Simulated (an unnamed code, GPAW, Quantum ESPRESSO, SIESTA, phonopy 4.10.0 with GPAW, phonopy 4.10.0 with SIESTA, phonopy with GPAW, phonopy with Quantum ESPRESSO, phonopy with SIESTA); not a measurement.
# TiSn (Fm-3m): frozen phonons in the unit cell, part 2 of 2

Is this structure of TiSn (Fm-3m) stable at the zone centre, and do the programs agree?

Quantum ESPRESSO 7.5; DFT LDA, scalar-relativistic, plane waves, JTH PAW pseudopotentials (first level; the others are named where they enter).

So far, highest optical zone-centre mode (no LO-TO term) (cm⁻¹): step 5 (force constants by phonopy, Quantum ESPRESSO LDA (own cell)) 262.

The structure was built from a prototype and need not be the compound's stable phase.

**8. From forces to phonons, GPAW LDA (own cell)**

Level of this step: DFT LDA, scalar-relativistic, plane waves, GPAW PAW setups (phonopy 4.10.0 with GPAW).

Contents of phonons.py:

```python
import numpy as np
import phonopy

ph = phonopy.load('phonopy_disp.yaml', produce_fc=False, is_nac=False)
f = np.load('forces.npy')
ph.forces = f - f.mean(axis=1, keepdims=True)
ph.produce_force_constants()
ph.symmetrize_force_constants()
ph.run_qpoints([[0, 0, 0]])
print('THz', np.round(ph.qpoints.frequencies[0], 3))
ph.set_irreps([0, 0, 0], degeneracy_tolerance=0.05)
ph.show_irreps()
```

The run is started by

```sh
$ python phonons.py
```

The program printed:

```text
THz [0.    0.    0.    7.836 7.836 7.836]

-------------------------------
  Irreducible representations
-------------------------------
q-point: [0. 0. 0.]
Point group: m-3m
Point group at q-point: m-3m

Original rotation matrices:

     1         2         3         4         5         6
 --------  --------  --------  --------  --------  --------
  1  0  0  -1  0  0   1  1  1  -1 -1 -1   0  1  0   0 -1  0
  0  1  0   0 -1  0   0  0 -1   0  0  1   1  0  0  -1  0  0
  0  0  1   0  0 -1  -1  0  0   1  0  0  -1 -1 -1   1  1  1

     7         8         9        10        11        12
 --------  --------  --------  --------  --------  --------
  0  0 -1   0  0  1  -1 -1 -1   1  1  1   0 -1  0   0  1  0
  1  1  1  -1 -1 -1   0  0  1   0  0 -1  -1  0  0   1  0  0
  0 -1  0   0  1  0   0  1  0   0 -1  0   0  0 -1   0  0  1

    13        14        15        16        17        18
 --------  --------  --------  --------  --------  --------
  0  0  1   0  0 -1  -1  0  0   1  0  0   0  0  1   0  0 -1
 -1 -1 -1   1  1  1   0 -1  0   0  1  0   1  0  0  -1  0  0
  1  0  0  -1  0  0   1  1  1  -1 -1 -1   0  1  0   0 -1  0

    19        20        21        22        23        24
 --------  --------  --------  --------  --------  --------
 -1  0  0   1  0  0  -1 -1 -1   1  1  1   0 -1  0   0  1  0
  1  1  1  -1 -1 -1   0  1  0   0 -1  0   0  0 -1   0  0  1
  0  0 -1   0  0  1   1  0  0  -1  0  0   1  1  1  -1 -1 -1

    25        26        27        28        29        30
 --------  --------  --------  --------  --------  --------
  0  1  0   0 -1  0   0  0 -1   0  0  1   1  0  0  -1  0  0
 -1 -1 -1   1  1  1   0 -1  0   0  1  0   0  0  1   0  0 -1
  0  0  1   0  0 -1  -1  0  0   1  0  0  -1 -1 -1   1  1  1

    31        32        33        34        35        36
 --------  --------  --------  --------  --------  --------
  1  1  1  -1 -1 -1   0  1  0   0 -1  0   0  0 -1   0  0  1
[...]
37        38        39        40        41        42
 --------  --------  --------  --------  --------  --------
[...]
43        44        45        46        47        48
 --------  --------  --------  --------  --------  --------
[...]
Transformation matrix:

 0.000  0.500  0.500
 0.500  0.000  0.500
 0.500  0.500  0.000

Rotation matrices after transformation matrix:

     E         i        C4        S4       C4^2       sgh
 --------  --------  --------  --------  --------  --------
[...]
C4        S4       C4^2       sgh       C2        sgd
 --------  --------  --------  --------  --------  --------
[...]
C4^2       sgh       C2        sgd       C3        S6
 --------  --------  --------  --------  --------  --------
[...]
C2        sgd       C3        S6        C4        S4
 --------  --------  --------  --------  --------  --------
[...]
C3        S6        C2        sgd       C3        S6
 --------  --------  --------  --------  --------  --------
[...]
C4        S4        C3        S6        C4        S4
 --------  --------  --------  --------  --------  --------
[...]
0  1  0   0 -1  0   0  0  1   0  0 -1   0  0  1   0  0 -1
  1  0  0  -1  0  0   1  0  0  -1  0  0   0 -1  0   0  1  0

    C3        S6        C2        sgd       C3        S6
 --------  --------  --------  --------  --------  --------
  0 -1  0   0  1  0  -1  0  0   1  0  0   0 -1  0   0  1  0
  0  0  1   0  0 -1   0  0  1   0  0 -1   0  0 -1   0  0  1
 -1  0  0   1  0  0   0  1  0   0 -1  0   1  0  0  -1  0  0

    C2        sgd       C3        S6        C4        S4
 --------  --------  --------  --------  --------  --------
 -1  0  0   1  0  0   0  1  0   0 -1  0   1  0  0  -1  0  0
  0  0 -1   0  0  1   0  0 -1   0  0  1   0  0 -1   0  0  1
  0 -1  0   0  1  0  -1  0  0   1  0  0   0  1  0   0 -1  0

Character table:

  1 (  -0.000): T1u
    ( 3,   0.0) ( 3, 180.0) ( 1,   0.0) ( 1, 180.0) ( 1, 180.0) ( 1,   0.0)
    ( 1,   0.0) ( 1, 180.0) ( 1, 180.0) ( 1,   0.0) ( 1, 180.0) ( 1,   0.0)
    ( 1, 180.0) ( 1,   0.0) ( 1, 180.0) ( 1,   0.0) ( 0,   0.0) ( 0,   0.0)
    ( 1, 180.0) ( 1,   0.0) ( 0,   0.0) ( 0,   0.0) ( 1,   0.0) ( 1, 180.0)
    ( 0,   0.0) ( 0,   0.0) ( 1, 180.0) ( 1,   0.0) ( 0,   0.0) ( 0,   0.0)
    ( 1,   0.0) ( 1, 180.0) ( 0,   0.0) ( 0,   0.0) ( 1,   0.0) ( 1, 180.0)
    ( 0,   0.0) ( 0,   0.0) ( 1, 180.0) ( 1,   0.0) ( 0,   0.0) ( 0,   0.0)
    ( 1, 180.0) ( 1,   0.0) ( 0,   0.0) ( 0,   0.0) ( 1,   0.0) ( 1, 180.0)

  4 (   7.836): T1u
    ( 3,   0.0) ( 3, 180.0) ( 1,   0.0) ( 1, 180.0) ( 1, 180.0) ( 1,   0.0)
    ( 1,   0.0) ( 1, 180.0) ( 1, 180.0) ( 1,   0.0) ( 1, 180.0) ( 1,   0.0)
    ( 1, 180.0) ( 1,   0.0) ( 1, 180.0) ( 1,   0.0) ( 0,   0.0) ( 0,   0.0)
    ( 1, 180.0) ( 1,   0.0) ( 0,   0.0) ( 0,   0.0) ( 1,   0.0) ( 1, 180.0)
    ( 0,   0.0) ( 0,   0.0) ( 1, 180.0) ( 1,   0.0) ( 0,   0.0) ( 0,   0.0)
    ( 1,   0.0) ( 1, 180.0) ( 0,   0.0) ( 0,   0.0) ( 1,   0.0) ( 1, 180.0)
    ( 0,   0.0) ( 0,   0.0) ( 1, 180.0) ( 1,   0.0) ( 0,   0.0) ( 0,   0.0)
    ( 1, 180.0) ( 1,   0.0) ( 0,   0.0) ( 0,   0.0) ( 1,   0.0) ( 1, 180.0)
```

Worked out from the results:

```
highest optical zone-centre mode (no LO-TO term) : 261.4 cm⁻¹
lowest optical zone-centre mode                  : 261.4 cm⁻¹
```

No LO-TO term; unit eigenvectors of the mass-weighted matrix. Modes at Γ, with each element's share of the kinetic energy:

```
mode  frequency (cm⁻¹)  symmetry  Ti %  Sn %
   1               0.0       T1u    29    71
   2               0.0       T1u    29    71
   3               0.0       T1u    29    71
   4             261.4       T1u    71    29
   5             261.4       T1u    71    29
   6             261.4       T1u    71    29
```

The highest optical mode goes from 261.5 cm⁻¹ in the first level to 261.4 cm⁻¹, in a cell 0.1 % smaller.

**9. The two compared: Quantum ESPRESSO LDA JTH PAW 40 (own cell) and GPAW LDA 600 (own cell)**

Modes are matched by rank at each shared wavevector, so modes of unlike symmetry can be paired where their order differs.

Numbers from this step:

```
root-mean-square difference : 0.12 cm⁻¹
largest difference          : 0.12 cm⁻¹
```

Mode numbers are those of the first run; the acoustic modes at Γ are left out. Frequencies side by side, by row:

```
q (reciprocal lattice)  mode  Quantum ESPRESSO LDA JTH PAW 40 (own cell) (cm⁻¹)  GPAW LDA 600 (own cell) (cm⁻¹)
                 0 0 0     4                                              261.5                           261.4
                 0 0 0     5                                              261.5                           261.4
                 0 0 0     6                                              261.5                           261.4
```

The largest difference on the solved modes is 0.12 cm⁻¹, 0.046 % of the first level's highest frequency.

**10. Displaced cells, SIESTA LDA SZP**

Strictly confined atomic orbitals (SZP) keep the basis small; forces then carry an error of the basis and a ripple from the real-space grid.

This step: DFT LDA, numerical atomic orbitals (SZP), PseudoDojo norm-conserving pseudopotentials converted to PSML (SIESTA 5.4.2).

Contents of forces.py:

```python
import os
import numpy as np
from ase.io import read, write
from ase.units import Rydberg
from ase.calculators.siesta import Siesta
from ase.calculators.siesta.parameters import Species
from glob import glob

def calculator(label):
    return Siesta(label='siesta', directory=label, command='mpirun -n 4 siesta < PREFIX.fdf > PREFIX.out', xc='PW92', basis_set='SZP',
                  energy_shift=0.002 * Rydberg, mesh_cutoff=800 * Rydberg, spin='non-polarized', pseudo_path=os.path.abspath('pseudo'), symlink_pseudos=True,
                  species=[Species(symbol=e, basis_set='SZP', pseudopotential=e + '.psml') for e in ['Ti', 'Sn']],
                  fdf_arguments={'kgrid.MonkhorstPack': ['14 0 0 0.0', '0 14 0 0.0', '0 0 14 0.0'], 'SCF.DM.Tolerance': 1e-6, 'MaxSCFIterations': 200, 'SCF.MustConverge': True,
                                 'ElectronicTemperature': '0.1 eV', 'SCF.Mixer.Weight': 0.2, 'SCF.Mixer.History': 8, 'Diag.ParallelOverK': True,
                                 'Grid.CellSampling': ['0.5 0.5 0.0', '0.5 0.0 0.5', '0.0 0.5 0.5']})

forces = []
for name in sorted(glob('POSCAR-*')):
    atoms = read(name, format='vasp')
    atoms.calc = calculator(name.replace('POSCAR', 'disp'))
    forces.append(atoms.get_forces())
    print(name, 'energy', round(atoms.get_potential_energy(), 6), 'eV  largest force', round(float(abs(forces[-1]).max()), 5), 'eV/A', flush=True)
np.save('forces.npy', np.array(forces))
```

Contents of POSCAR:

```
Ti Sn
 1.0000000000000000
     0.0000000000000000    2.7297084000000003    2.7297083999999985
     2.7297083999999994    0.0000000000000000    2.7297083999999989
     2.7297083999999994    2.7297084000000007    0.0000000000000000
 Ti  Sn 
   1   1
Direct
  0.0000000000000000  0.0000000000000000 -0.0000000000000000
  0.5000000000000001  0.5000000000000000  0.5000000000000000
```

Contents of displace.py:

```python
import phonopy
from phonopy.interface.calculator import read_crystal_structure, write_supercells_with_displacements

cell, info = read_crystal_structure('POSCAR', interface_mode='vasp')
ph = phonopy.Phonopy(cell, supercell_matrix=[1, 1, 1], primitive_matrix='P')
ph.generate_displacements(distance=0.02)
write_supercells_with_displacements('vasp', ph.supercell, ph.supercells_with_displacements)
ph.save('phonopy_disp.yaml')
print(len(ph.supercells_with_displacements), 'displaced supercells of', len(ph.supercell), 'atoms')
```

The run is started by

```sh
$ python displace.py
$ python forces.py
```

The program printed:

```text
POSCAR-001 energy -3752.672459 eV  largest force 0.12769 eV/A
POSCAR-002 energy -3752.67246 eV  largest force 0.12764 eV/A
```

Worked out from the results:

| Quantity | Value |
| --- | --- |
| net force left over, by displaced cell | 5.00e-5, 7.00e-5 eV/Å |

The largest force component is 0.13 eV/Å.

**11. Force constants by phonopy, SIESTA LDA SZP**

phonons.py is that of step 8.

The run is started by

```sh
$ python phonons.py
```

The program printed:

```text
THz [-0.     0.     0.     8.041  8.041  8.041]

-------------------------------
  Irreducible representations
-------------------------------
q-point: [0. 0. 0.]
Point group: m-3m
Point group at q-point: m-3m

Original rotation matrices:

     1         2         3         4         5         6
 --------  --------  --------  --------  --------  --------
  1  0  0  -1  0  0   1  1  1  -1 -1 -1   0  1  0   0 -1  0
  0  1  0   0 -1  0   0  0 -1   0  0  1   1  0  0  -1  0  0
  0  0  1   0  0 -1  -1  0  0   1  0  0  -1 -1 -1   1  1  1

     7         8         9        10        11        12
 --------  --------  --------  --------  --------  --------
[...]
13        14        15        16        17        18
 --------  --------  --------  --------  --------  --------
[...]
37        38        39        40        41        42
[...]
43        44        45        46        47        48
[...]
Transformation matrix:

 0.000  0.500  0.500
 0.500  0.000  0.500
 0.500  0.500 -0.000

[...]
C4        S4       C4^2       sgh       C2        sgd
[...]
C4^2       sgh       C2        sgd       C3        S6
[...]
C2        sgd       C3        S6        C4        S4
[...]
C3        S6        C2        sgd       C3        S6
[...]
C4        S4        C3        S6        C4        S4
[...]
C3        S6        C2        sgd       C3        S6
 --------  --------  --------  --------  --------  --------
[...]
C2        sgd       C3        S6        C4        S4
 --------  --------  --------  --------  --------  --------
[...]
0  0 -1   0  0  1   0  0 -1   0  0  1   0  0 -1   0  0  1
  0 -1  0   0  1  0  -1  0  0   1  0  0   0  1  0   0 -1  0

Character table:

  1 (  -0.000): T1u
    ( 3,   0.0) ( 3, 180.0) ( 1,   0.0) ( 1, 180.0) ( 1, 180.0) ( 1,   0.0)
    ( 1,   0.0) ( 1, 180.0) ( 1, 180.0) ( 1,   0.0) ( 1, 180.0) ( 1,   0.0)
    ( 1, 180.0) ( 1,   0.0) ( 1, 180.0) ( 1,   0.0) ( 0,   0.0) ( 0,   0.0)
[...]
4 (   8.041): T1u
[...]
( 0,   0.0) ( 0,   0.0) ( 1, 180.0) ( 1,   0.0) ( 0,   0.0) ( 0,   0.0)
    ( 1, 180.0) ( 1,   0.0) ( 0,   0.0) ( 0,   0.0) ( 1,   0.0) ( 1, 180.0)
```

Numbers from this step:

| Property | Result |
| --- | --- |
| highest optical zone-centre mode (no LO-TO term) | 268.2 cm⁻¹ |
| lowest optical zone-centre mode | 268.2 cm⁻¹ |

No LO-TO term; unit eigenvectors of the mass-weighted matrix. The modes at Γ (shares of kinetic energy by element, %):

```
mode  frequency (cm⁻¹)  symmetry  Ti %  Sn %
   1               0.0       T1u    29    71
   2               0.0       T1u    29    71
   3               0.0       T1u    29    71
   4             268.2       T1u    71    29
   5             268.2       T1u    71    29
   6             268.2       T1u    71    29
```

The highest optical mode goes from 262 cm⁻¹ in the first level to 268 cm⁻¹ in the same cell.

**12. The two compared: Quantum ESPRESSO LDA JTH PAW 40 (own cell) and SIESTA LDA SZP**

Numbers from this step:

- root-mean-square difference: 6.72 cm⁻¹
- largest difference: 6.72 cm⁻¹

Optical modes, paired by symmetry label. Frequencies side by side, by row:

```
q (reciprocal lattice)  mode  Quantum ESPRESSO LDA JTH PAW 40 (own cell) (cm⁻¹)  SIESTA LDA SZP (cm⁻¹)
                 0 0 0     4                                              261.5                  268.2
                 0 0 0     5                                              261.5                  268.2
                 0 0 0     6                                              261.5                  268.2
```

The largest difference on the solved modes is 6.7 cm⁻¹, 2.6 % of the first level's highest frequency, on a mode that goes from 262 to 268 cm⁻¹.

**13. Forces on displaced atoms, GPAW LDA dzp**

Atomic orbitals (dzp) on a grid make a smaller and less complete basis than plane waves.

This step: DFT LDA, scalar-relativistic, numerical atomic orbitals (dzp), GPAW PAW setups (GPAW 26.7.0).

Contents of forces.py:

```python
import os
import numpy as np
from ase.io import read, write
from gpaw import GPAW, FermiDirac
from glob import glob
from ase.parallel import parprint, world

def calculator(label):
    return GPAW(mode='lcao', basis='dzp', h=0.14, xc='LDA', kpts={'size': (14, 14, 14), 'gamma': True},
                occupations=FermiDirac(0.1), convergence={'density': 1e-7}, maxiter=200, txt=label + '.txt')

forces = []
for name in sorted(glob('POSCAR-*')):
    atoms = read(name, format='vasp')
    atoms.calc = calculator(name.replace('POSCAR', 'disp'))
    forces.append(atoms.get_forces())
    parprint(name, 'energy', round(atoms.get_potential_energy(), 6), 'eV  largest force', round(float(abs(forces[-1]).max()), 5), 'eV/A', flush=True)
if world.rank == 0:
    np.save('forces.npy', np.array(forces))
```

POSCAR is that of step 10.

displace.py is that of step 10.

The run is started by

```sh
$ python displace.py
$ mpirun -n 4 gpaw python forces.py
```

The program printed:

```text
POSCAR-001 energy -11.961121 eV  largest force 0.12436 eV/A
```

The run was cut off at its time limit.

The time allotted to this level ran out, so this level gives no phonons.

**14. The ladder**

Results are set side by side.

Optical modes at the zone centre, no LO-TO term. Levels:

```
                                     level  volume (Å³/atom)  highest (cm⁻¹)  median (cm⁻¹)  lowest optical (cm⁻¹)  imaginary modes
Quantum ESPRESSO LDA JTH PAW 40 (own cell)             20.34           261.5          261.5                  261.5                0
                   GPAW LDA 600 (own cell)             20.31           261.4          261.4                  261.4                0
                            SIESTA LDA SZP             20.34           268.2          268.2                  268.2                0
```

The highest mode spans 261.4 to 268.2 cm⁻¹ over the rows.

**15. Results**

```yaml
space_group_after_relaxation: Fm-3m
highest_and_lowest_optical_mode_quantum_espresso_lda_jth_paw_40_own_cell: 262 and 262 cm⁻¹
highest_and_lowest_optical_mode_gpaw_lda_600_own_cell: 261 and 261 cm⁻¹
highest_and_lowest_optical_mode_siesta_lda_szp: 268 and 268 cm⁻¹
highest_optical_zone_centre_mode_no_lo_to_term_first_level: 261.5 cm⁻¹
```

In words: With Quantum ESPRESSO LDA the optical modes of TiSn at the zone centre lie at 262 cm⁻¹, so it is stable at Γ. In the first level's cell, SIESTA LDA SZP misses Quantum ESPRESSO LDA JTH PAW 40 by 2.6 % of its highest frequency (root mean square). Each in its own relaxed cell, GPAW LDA 600 misses Quantum ESPRESSO LDA JTH PAW 40 by 0.046 % of its highest frequency (root mean square). GPAW LDA 600 (own cell) and SIESTA LDA SZP stand 2.6 % apart by the same measure. Where modes are paired by rank, a crossing of modes can hide larger changes than these shares show. No phonons were obtained from GPAW LDA dzp. No row of the table has an imaginary mode at the zone centre; other wavevectors were not solved. These are harmonic frequencies at zero temperature: anharmonic shifts and linewidths and thermal expansion are left out. In a metal the frequencies hang on the k mesh and the smearing, most of all near Kohn anomalies. The unnamed code's run uses PAW files made for PBE under another functional. The structure is a hypothetical one, built on a prototype. The electrons are smeared by 0.1 eV in the forces, which acts like an electron temperature; in a metal or semimetal, modes can move by several per cent with it and with the k mesh.

[Host names and launcher messages were left out of these logs when they were recorded.]

[Logs are printed without paths, hosts, clocks, repeated set-up lines and the standing remarks that a program may print on its own settings, such as how far it seeks lower states.]

[Hosts, paths, dates, database ids (printed as entryN), source tags and the programs' standing remarks are cut or masked in the printed files.]
